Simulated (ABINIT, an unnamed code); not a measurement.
# SiTe2 (Fm-3m): zone-centre phonons

Aim: the zone-centre modes of SiTe2 (Fm-3m).

Main program and level: ABINIT 10.8.3; DFT LDA, scalar-relativistic, plane waves, HGH norm-conserving pseudopotentials.

The structure was built from a prototype and need not be the compound's stable phase.

## 1. The structure

Symmetry: Fm-3m, No. 225, cubic system. Conventional cell: a = 6.793 Å, b = 6.793 Å, c = 6.793 Å, α = 90.00°, β = 90.00°, γ = 90.00°. Si has 8 Te at 2.94 Å nearest. Nearest to Te lie 4 Si at 2.94 Å. Farther neighbours and most contacts between anions are not listed.

## 2. Relaxation

The harmonic expansion starts where the forces on the atoms vanish, and stress shifts the frequencies, so cell and atoms are relaxed with tight thresholds.

The starting cell comes from a relaxation made beforehand in the unnamed code (LDA, PseudoDojo NC).

Contents of relax.abi:

```
# relaxation
ionmov 2
optcell 2
dilatmx 1.08
ntime 40
tolmxf 1.0d-05
tolvrs 1.0d-14
prtwf 0
prtden 0
chksymtnons 0

# basis, mesh and filling
ecut 20.0
ecutsm 0.5
ixc 7
ngkpt 8 8 8
nshiftk 1
shiftk 0.0 0.0 0.0
istwfk *1
occopt 3
tsmear 0.01
nband 14
nstep 100
diemac 1000000.0
prtebands 0
prtgsr 0

# cell and atoms
acell 3*1.0 Angstrom
rprim 
    0.0 3.396575006 3.396575006
    3.396575006 0.0 3.396575006
    3.396575006 3.396575006 0.0
ntypat 2
znucl 14 52
natom 3
typat 1 2 2
xred 
    0.0 0.0 0.0
    0.25 0.25 0.25
    0.75 0.75 0.75
pp_dirpath "./pseudo"
pseudos "Si.hgh, Te.hgh"
```

Launch:

```bash
> OMP_NUM_THREADS=1 mpirun -n 2 abinit relax.abi > relax.log
```

Numbers of over 12 decimals in the logs are rounded to 6 here.

relax.abo, the main output file:

```text
[banners, grids, parts of the stress and lines that vanish by symmetry left out]
- input  file    -> relax.abi
- output file    -> relax.abo
- root for input  files -> relaxi
[...]
Symmetries : space group Fm -3 m (#225); Bravais cF (face-center cubic)
[...]
mpw =        2884          nfft =       64000          nkpt =          29
[...]
== DATASET  1 ==================================================================
[...]
cutoff_energies: {ecut:  20.0, pawecutdg:  -1.0, }
[...]
Exchange-correlation functional for the present dataset will be:
  LDA: Perdew-Wang 92 LSD fit to Ceperley-Alder data - ixc=7
[...]
ETOT  1  -20.396098514077    -2.040E+01 2.586E-02 4.362E+01
 ETOT  2  -20.415385670649    -1.929E-02 1.452E-03 3.006E+00
 ETOT  3  -20.415898797777    -5.131E-04 6.193E-04 4.665E-01
 ETOT  4  -20.415954200769    -5.540E-05 1.244E-04 3.880E-02
 ETOT  5  -20.415957370440    -3.170E-06 9.194E-05 9.155E-05
[...]
At SCF step   10       vres2   =  3.53E-16 < tolvrs=  1.00E-14 =>converged.
[...]
sigma(1 1)= -3.72839625E-05  sigma(3 2)=  0.00000000E+00
  sigma(2 2)= -3.72839625E-05  sigma(3 1)=  0.00000000E+00
  sigma(3 3)= -3.72839625E-05  sigma(2 1)=  0.00000000E+00
[...]
convergence: {deltae: -2.309E-13, res2:  3.532E-16, residm:  9.334E-06, diffor: null, }
etotal    :  -2.04159574E+01
[...]
ETOT  1  -20.416014419439    -2.042E+01 1.218E-05 2.677E-02
[...]
At SCF step    8       vres2   =  1.66E-15 < tolvrs=  1.00E-14 =>converged.
[...]
sigma(1 1)= -3.09122084E-05  sigma(3 2)=  0.00000000E+00
  sigma(2 2)= -3.09122084E-05  sigma(3 1)=  0.00000000E+00
  sigma(3 3)= -3.09122084E-05  sigma(2 1)=  0.00000000E+00
[...]
convergence: {deltae: -3.553E-15, res2:  1.657E-15, residm:  5.432E-06, diffor: null, }
etotal    :  -2.04160179E+01
[...]
ETOT  1  -20.416070324532    -2.042E+01 5.295E-06 6.554E-01
[...]
At SCF step    9       vres2   =  2.95E-16 < tolvrs=  1.00E-14 =>converged.
[...]
sigma(1 1)= -8.77433868E-07  sigma(3 2)=  0.00000000E+00
  sigma(2 2)= -8.77433868E-07  sigma(3 1)=  0.00000000E+00
  sigma(3 3)= -8.77433868E-07  sigma(2 1)=  0.00000000E+00
[...]
convergence: {deltae:  4.476E-13, res2:  2.950E-16, residm:  4.589E-07, diffor: null, }
etotal    :  -2.04161566E+01
[...]
ETOT  1  -20.416156625637    -2.042E+01 1.387E-06 5.673E-04
[...]
ETOT  6  -20.416156699735     1.563E-13 7.990E-07 5.457E-13
 ETOT  7  -20.416156699735    -1.776E-14 9.122E-07 7.113E-15
 At SCF step    7       vres2   =  7.11E-15 < tolvrs=  1.00E-14 =>converged.
[...]
sigma(1 1)= -1.81382812E-08  sigma(3 2)=  0.00000000E+00
  sigma(2 2)= -1.81382812E-08  sigma(3 1)=  0.00000000E+00
  sigma(3 3)= -1.81382812E-08  sigma(2 1)=  0.00000000E+00
[...]
convergence: {deltae: -1.776E-14, res2:  7.113E-15, residm:  9.122E-07, diffor: null, }
etotal    :  -2.04161567E+01
[...]
At Broyd/MD step   4, gradients are converged :
[...]
sigma(1 1)= -1.81382812E-08  sigma(3 2)=  0.00000000E+00
  sigma(2 2)= -1.81382812E-08  sigma(3 1)=  0.00000000E+00
  sigma(3 3)= -1.81382812E-08  sigma(2 1)=  0.00000000E+00
[...]
- sigma(1 1)= -5.33646657E-04  sigma(3 2)=  0.00000000E+00
- sigma(2 2)= -5.33646657E-04  sigma(3 1)=  0.00000000E+00
- sigma(3 3)= -5.33646657E-04  sigma(2 1)=  0.00000000E+00
[...]
fcart     -0.0000000000E+00 -0.0000000000E+00 -0.0000000000E+00
           strten     -1.8138281201E-08 -1.8138281201E-08 -1.8138281198E-08
================================================================================

[key lines of the parts left out:]
pressure_GPa:   5.3365E-04
Total energy (etotal) [Ha]= -2.04161566997350E+01
```

Run time: 66 s. Hardware: 2 MPI ranks of Arm Neoverse V2, shared host; 2.2 min of CPU time.

The steps of the relaxation:

```csv
step,energy less that of the first step (eV),largest force (eV/Å),volume (Å³)
1,0.0000,0.0000,78.37
2,-0.0016,0.0000,78.63
3,-0.0054,0.0000,79.95
4,-0.0054,0.0000,79.98
```

```csv
"conventional cell, symmetrised",before,after,change
a (Å),6.793,6.839,+0.7 %
b (Å),6.793,6.839,+0.7 %
c (Å),6.793,6.839,+0.7 %
volume (Å³/atom),26.12,26.66,+2.1 %
```

Final coordinates:

```cif
data_structure
_symmetry_space_group_name_H-M 'P 1'
_symmetry_Int_Tables_number 1
_cell_length_a 4.8362
_cell_length_b 4.8362
_cell_length_c 4.8362
_cell_angle_alpha 60.000
_cell_angle_beta 60.000
_cell_angle_gamma 60.000
_cell_volume 79.98
loop_
_atom_site_label
_atom_site_type_symbol
_atom_site_fract_x
_atom_site_fract_y
_atom_site_fract_z
_atom_site_occupancy
Si1 Si 0.00000 0.00000 0.00000 1
Te2 Te 0.25000 0.25000 0.25000 1
Te3 Te 0.75000 0.75000 0.75000 1
```

Numbers from this step:

```
volume per atom   : 26.66 Å³
pressure          : 5.34e-4 GPa
gap on the k-mesh : 0 eV
```

The volume changes by +2.1 % from the cell with which this run began.

## 3. Ground state

The response is built on these wavefunctions, so the potential is converged far more tightly than an energy would need. ecutsm is kept as in the relaxation, so that the cell stays at rest. Occupations are smeared.

Contents of gs.abi:

```
# ground state
tolvrs 1.0d-16
prtden 1
prtwf 1

# basis, mesh and filling
ecut 20.0
ecutsm 0.5
ixc 7
ngkpt 8 8 8
nshiftk 1
shiftk 0.0 0.0 0.0
istwfk *1
occopt 3
tsmear 0.01
nband 14
nstep 100
diemac 1000000.0
prtebands 0
prtgsr 0

# cell and atoms
acell 3*1.0 Angstrom
rprim 
    0.0 3.419732368 3.419732368
    3.419732368 0.0 3.419732368
    3.419732368 3.419732368 0.0
ntypat 2
znucl 14 52
natom 3
typat 1 2 2
xred 
    0.0 0.0 0.0
    0.25 0.25 0.25
    0.75 0.75 0.75
pp_dirpath "./pseudo"
pseudos "Si.hgh, Te.hgh"
```

Launch:

```bash
> OMP_NUM_THREADS=1 mpirun -n 2 abinit gs.abi > gs.log
```

gs.abo, the main output file:

```text
[banners, grids, parts of the stress and lines that vanish by symmetry left out]
- input  file    -> gs.abi
- output file    -> gs.abo
- root for input  files -> gsi
[...]
Symmetries : space group Fm -3 m (#225); Bravais cF (face-center cubic)
[...]
mpw =        2332          nfft =       64000          nkpt =          29
[...]
== DATASET  1 ==================================================================
[...]
cutoff_energies: {ecut:  20.0, pawecutdg:  -1.0, }
[...]
Exchange-correlation functional for the present dataset will be:
  LDA: Perdew-Wang 92 LSD fit to Ceperley-Alder data - ixc=7
[...]
ETOT  1  -20.397826601611    -2.040E+01 1.665E-02 3.932E+01
 ETOT  2  -20.415678372714    -1.785E-02 5.128E-03 2.586E+00
 ETOT  3  -20.416098444072    -4.201E-04 4.058E-03 4.580E-01
 ETOT  4  -20.416153384969    -5.494E-05 8.954E-04 4.038E-02
 ETOT  5  -20.416156686437    -3.301E-06 8.000E-04 1.062E-04
[...]
ETOT 10  -20.416156699732     2.025E-13 3.844E-05 3.377E-16
 ETOT 11  -20.416156699732    -7.105E-14 1.097E-04 1.988E-18
 At SCF step   11       vres2   =  1.99E-18 < tolvrs=  1.00E-16 =>converged.
[...]
sigma(1 1)= -1.81341718E-08  sigma(3 2)=  0.00000000E+00
  sigma(2 2)= -1.81341718E-08  sigma(3 1)=  0.00000000E+00
  sigma(3 3)= -1.81341718E-08  sigma(2 1)=  0.00000000E+00
[...]
convergence: {deltae: -7.105E-14, res2:  1.988E-18, residm:  1.097E-04, diffor: null, }
etotal    :  -2.04161567E+01
[...]
sigma(1 1)= -1.81341718E-08  sigma(3 2)=  0.00000000E+00
  sigma(2 2)= -1.81341718E-08  sigma(3 1)=  0.00000000E+00
  sigma(3 3)= -1.81341718E-08  sigma(2 1)=  0.00000000E+00
[...]
- sigma(1 1)= -5.33525753E-04  sigma(3 2)=  0.00000000E+00
- sigma(2 2)= -5.33525753E-04  sigma(3 1)=  0.00000000E+00
- sigma(3 3)= -5.33525753E-04  sigma(2 1)=  0.00000000E+00
[...]
fcart     -0.0000000000E+00 -0.0000000000E+00 -0.0000000000E+00
           strten     -1.8134171752E-08 -1.8134171753E-08 -1.8134171754E-08
================================================================================

[key lines of the parts left out:]
pressure_GPa:   5.3353E-04
```

Run time: 27 s. Hardware: 2 MPI ranks.

The cell stands at 5.3e-4 GPa, close enough for phonons.

## 4. Zone-centre response

At q = 0 one unit cell holds all displacements. The response is solved for single atoms along the cell's directions, and symmetry skips those that follow from others. The crystal is treated as a metal, which screens a static field, so no field response is asked.

Contents of dfpt_gamma.abi:

```

# common to the responses
getwfk_filepath "gso_WFK"
kptopt 2
nqpt 1
qpt 0.0 0.0 0.0
asr 0
chneut 0

# displacements
rfphon 1
rfatpol 1 3
rfdir 1 1 1
tolvrs 1.0d-10
prtwf 0

# basis, mesh and filling
ecut 20.0
ecutsm 0.5
ixc 7
ngkpt 8 8 8
nshiftk 1
shiftk 0.0 0.0 0.0
istwfk *1
occopt 3
tsmear 0.01
nband 14
nstep 100
diemac 1000000.0
prtebands 0
prtgsr 0

# cell and atoms
acell 3*1.0 Angstrom
rprim 
    0.0 3.419732368 3.419732368
    3.419732368 0.0 3.419732368
    3.419732368 3.419732368 0.0
ntypat 2
znucl 14 52
natom 3
typat 1 2 2
xred 
    0.0 0.0 0.0
    0.25 0.25 0.25
    0.75 0.75 0.75
pp_dirpath "./pseudo"
pseudos "Si.hgh, Te.hgh"
```

Launch:

```bash
> OMP_NUM_THREADS=1 mpirun -n 2 abinit dfpt_gamma.abi > dfpt_gamma.log
```

dfpt_gamma.abo, the main output file:

```text
[banners, grids, parts of the stress and lines that vanish by symmetry left out]
- input  file    -> dfpt_gamma.abi
- output file    -> dfpt_gamma.abo
- root for input  files -> dfpt_gammai
- root for output files -> dfpt_gammao

 Symmetries : space group Fm -3 m (#225); Bravais cF (face-center cubic)
================================================================================
 Values of the parameters that define the memory need of the present run (RF).
     intxc =       0      iscf =       7    lmnmax =       6     lnmax =       6
     mgfft =      40  mpssoang =       3    mqgrid =    3001     natom =       3
  nloc_mem =       1    nspden =       1   nspinor =       1    nsppol =       1
      nsym =      48    n1xccc =       0    ntypat =       2    occopt =       3
   xclevel =       1
-    mband =          14        mffmem =           1         mkmem =         130
-   mkqmem =         130        mk1mem =         130           mpw =        2332
      nfft =       64000          nkpt =         260
- my_mband =          14
================================================================================
================================================================================

--------------------------------------------------------------------------------
------------- Echo of variables that govern the present computation ------------
--------------------------------------------------------------------------------
-
- outvars: echo of selected default values
-   iomode0 =  0 , fftalg0 =312 , wfoptalg0 =  0
-
- outvars: echo of global parameters not present in the input file
-  max_nthreads =    1
-
 -outvars: echo values of preprocessed input variables
 [... echo left out ...]
================================================================================

 chkinp: Checking input parameters for consistency.

[...]
== DATASET  1 ==================================================================
-   mpi_nproc: 2, omp_nthreads: 1 (-1 if OMP is not activated)

--- !DatasetInfo
iteration_state: {dtset: 1, }
dimensions: {natom: 3, nkpt: 260, mband: 14, nsppol: 1, nspinor: 1, nspden: 1, mpw: 2332, }
cutoff_energies: {ecut:  20.0, pawecutdg:  -1.0, }
electrons: {nelect:   1.60000000E+01, charge:   0.00000000E+00, occopt:   3.00000000E+00, tsmear:   1.00000000E-02, }
meta: {optdriver: 1, rfphon: 1, }
...

 mkfilename: getwfk from: gso_WFK

 Exchange-correlation functional for the present dataset will be:
  LDA: Perdew-Wang 92 LSD fit to Ceperley-Alder data - ixc=7
 Citation for XC functional:
  J.P.Perdew and Y.Wang, PRB 45, 13244 (1992)

 Real(R)+Recip(G) space primitive vectors, cartesian coordinates (Bohr,Bohr^-1):
 R(1)=  0.0000000  6.4623576  6.4623576  G(1)= -0.0773711  0.0773711  0.0773711
 R(2)=  6.4623576  0.0000000  6.4623576  G(2)=  0.0773711 -0.0773711  0.0773711
 R(3)=  6.4623576  6.4623576  0.0000000  G(3)=  0.0773711  0.0773711 -0.0773711
 Unit cell volume ucvol=  5.3976281E+02 bohr^3
 Angles (23,13,12)=  6.00000000E+01  6.00000000E+01  6.00000000E+01 degrees
 setup1 : take into account q-point for computing boxcut.

 getcut: wavevector=  0.0000  0.0000  0.0000  ngfft=  40  40  40
         ecut(hartree)=     20.000   => boxcut(ratio)=   2.17407

--- Pseudopotential description ------------------------------------------------
- pspini: atom type   1  psp file is ./pseudo/Si.hgh

- pspini: atom type   2  psp file is ./pseudo/Te.hgh

   1.21863464E+03                                ecore*ucvol(ha*bohr**3)
--------------------------------------------------------------------------------

 ==>  initialize data related to q vector <==

 The list of irreducible perturbations for this q vector is:
    1)    idir= 1    ipert=   1
    2)    idir= 1    ipert=   2

[...]
The perturbation idir=   2  ipert=   1 is
 symmetric of a previously calculated perturbation.
 So, its SCF calculation is not needed.

 The perturbation idir=   3  ipert=   1 is
 symmetric of a previously calculated perturbation.
 So, its SCF calculation is not needed.

 The perturbation idir=   2  ipert=   2 is
 symmetric of a previously calculated perturbation.
 So, its SCF calculation is not needed.

 The perturbation idir=   3  ipert=   2 is
 symmetric of a previously calculated perturbation.
 So, its SCF calculation is not needed.

 The perturbation idir=   1  ipert=   3 is
 symmetric of a previously calculated perturbation.
 So, its SCF calculation is not needed.

 The perturbation idir=   2  ipert=   3 is
 symmetric of a previously calculated perturbation.
 So, its SCF calculation is not needed.

 The perturbation idir=   3  ipert=   3 is
 symmetric of a previously calculated perturbation.
 So, its SCF calculation is not needed.

--------------------------------------------------------------------------------
 Perturbation wavevector (in red.coord.)   0.000000  0.000000  0.000000
 Perturbation : displacement of atom   1   along direction   1
 Found     4 symmetries that leave the perturbation invariant.

[...]
dfpt_looppert : total number of electrons, from k and k+q
  fully or partially occupied states are    1.600000E+01 and    1.600000E+01.
 Initialisation of the first-order wave-functions :
  ireadwf=   0

--- !BeginCycle
iteration_state: {dtset: 1, }
solver: {iscf: 7, nstep: 100, nline: 4, wfoptalg: 0, }
tolerances: {tolvrs: 1.00E-10, }
...

     iter   2DEtotal(Ha)        deltaE(Ha) residm    vres2
-ETOT  1   45.708407143749     -7.685E+01 1.984E+00 1.228E+05
 ETOT  2   1.052730     -4.466E+01 1.780E-01 5.070E+02
 ETOT  3  0.803213     -2.495E-01 2.493E-03 8.086E+01
 ETOT  4  0.785238     -1.798E-02 4.613E-05 1.046E+00
 ETOT  5  0.785051     -1.868E-04 9.372E-07 9.576E-03
[...]
At SCF step   10       vres2   =  8.52E-12 < tolvrs=  1.00E-10 =>converged.
[...]
Mean square residual over all n,k,spin=   27.441E-18; max=  21.760E-16

 Thirteen components of 2nd-order total energy (hartree) are
 1,2,3: 0th-order hamiltonian combined with 1st-order wavefunctions
     kin0=   1.43929781E+02 eigvalue=   2.18696858E+00  local=  -1.36275856E+02
 4,5,6: 1st-order hamiltonian combined with 1st and 0th-order wfs
 loc psp =   8.30059726E+01  Hartree=   2.78396705E+01     xc=  -1.19712780E+01
 note that "loc psp" includes a xc core correction that could be resolved
 7,8,9: eventually, occupation + non-local contributions
    edocc=   9.48796664E+00     enl0=   8.65758527E+01   enl1=  -3.26552183E+02
 1-9 gives the relaxation energy (to be shifted if some occ is /=2.0)
   erelax=  -1.21773105E+02
 10,11,12 Non-relaxation  contributions : frozen-wavefunctions and Ewald
 fr.local=  -6.53482233E+01 fr.nonlo=   1.56793594E+02  Ewald=   3.11127830E+01
 13,14 Frozen wf xc core corrections (1) and (2)
 frxc 1  =   0.00000000E+00  frxc 2 =   0.00000000E+00
 Resulting in :
 2DEtotal=    0.7850488971E+00 Ha. Also 2DEtotal=    0.213622687610E+02 eV
    (2DErelax=   -1.2177310529E+02 Ha. 2DEnonrelax=    1.2255815419E+02 Ha)
    (  non-var. 2DEtotal :    7.8504885514E-01 Ha)

[...]
Perturbation wavevector (in red.coord.)   0.000000  0.000000  0.000000
 Perturbation : displacement of atom   2   along direction   1
 Found     2 symmetries that leave the perturbation invariant.

--------------------------------------------------------------------------------

--------------------------------------------------------------------------------

 dfpt_looppert : total number of electrons, from k and k+q
  fully or partially occupied states are    1.600000E+01 and    1.600000E+01.
 Initialisation of the first-order wave-functions :
  ireadwf=   0

--- !BeginCycle
iteration_state: {dtset: 1, }
solver: {iscf: 7, nstep: 100, nline: 4, wfoptalg: 0, }
tolerances: {tolvrs: 1.00E-10, }
...

     iter   2DEtotal(Ha)        deltaE(Ha) residm    vres2
-ETOT  1   84.100988409237     -2.155E+02 1.692E+00 2.474E+05
[...]
ETOT 10   2.035330     -6.366E-12 3.157E-14 1.874E-10
 ETOT 11   2.035330     -6.480E-12 9.022E-16 3.787E-12

 At SCF step   11       vres2   =  3.79E-12 < tolvrs=  1.00E-10 =>converged.
[...]
Mean square residual over all n,k,spin=   17.450E-18; max=  90.222E-17

 Thirteen components of 2nd-order total energy (hartree) are
 1,2,3: 0th-order hamiltonian combined with 1st-order wavefunctions
     kin0=   2.48002382E+02 eigvalue=   7.32199308E+00  local=  -5.56876635E+01
 4,5,6: 1st-order hamiltonian combined with 1st and 0th-order wfs
 loc psp =  -3.53146172E+02  Hartree=   6.20721840E+01     xc=  -2.71827313E+01
 note that "loc psp" includes a xc core correction that could be resolved
 7,8,9: eventually, occupation + non-local contributions
    edocc=   1.82738752E+01     enl0=   4.48121898E+01   enl1=  -2.42078286E+02
 1-9 gives the relaxation energy (to be shifted if some occ is /=2.0)
   erelax=  -2.97612229E+02
 10,11,12 Non-relaxation  contributions : frozen-wavefunctions and Ewald
 fr.local=   1.40236068E+02 fr.nonlo=   1.20520513E+02  Ewald=   3.88909788E+01
 13,14 Frozen wf xc core corrections (1) and (2)
 frxc 1  =   0.00000000E+00  frxc 2 =   0.00000000E+00
 Resulting in :
 2DEtotal=    0.2035330147E+01 Ha. Also 2DEtotal=    0.553841547769E+02 eV
    (2DErelax=   -2.9761222883E+02 Ha. 2DEnonrelax=    2.9964755898E+02 Ha)
    (  non-var. 2DEtotal :    2.0353300076E+00 Ha)

[...]
---- first-order wavefunction calculations are completed ----

 ==> Compute Derivative Database <==

 [... matrices left out ...]
  Phonon wavevector (reduced coordinates) :  0.00000  0.00000  0.00000
 Phonon energies in Hartree :
   4.863246E-06  4.863246E-06  4.863247E-06  4.350617E-04  4.350617E-04
   4.350617E-04  4.514444E-04  4.514444E-04  4.514444E-04
 Phonon frequencies in cm-1    :
-  1.067359E+00  1.067359E+00  1.067359E+00  9.548502E+01  9.548502E+01
-  9.548502E+01  9.908060E+01  9.908060E+01  9.908060E+01

== END DATASET(S) ==============================================================
================================================================================

 -outvars: echo values of variables after computation
            acell      1.8897261259E+00  1.8897261259E+00  1.8897261259E+00 Bohr
           etotal      2.0353301473E+00
            fcart      0.0000000000E+00  0.0000000000E+00  0.0000000000E+00
           strten      0.0000000000E+00  0.0000000000E+00  0.0000000000E+00
================================================================================
```

The job ended after 2.6 min (2 MPI ranks; 5 min of CPU time).

This step gave:

```yaml
largest_acoustic_frequency_at_the_zone_centre_before_the_sum_rule: 1.07 cm⁻¹
highest_optical_zone_centre_mode_no_lo_to_term: 99.08 cm⁻¹
lowest_optical_zone_centre_mode: 95.49 cm⁻¹
```

The acoustic modes at Γ come out as far as 1.1 cm⁻¹ from zero, where they should vanish, a small numerical error.

(Part 1 of 2 ends here.)

[Host names and launcher messages were left out of these logs when they were recorded.]

[Logs are printed without paths, hosts, clocks, repeated set-up lines and the standing remarks that a program may print on its own settings, such as how far it seeks lower states.]

[Hosts, paths, dates, database ids (printed as entryN), source tags and the programs' standing remarks are cut or masked in the printed files.]
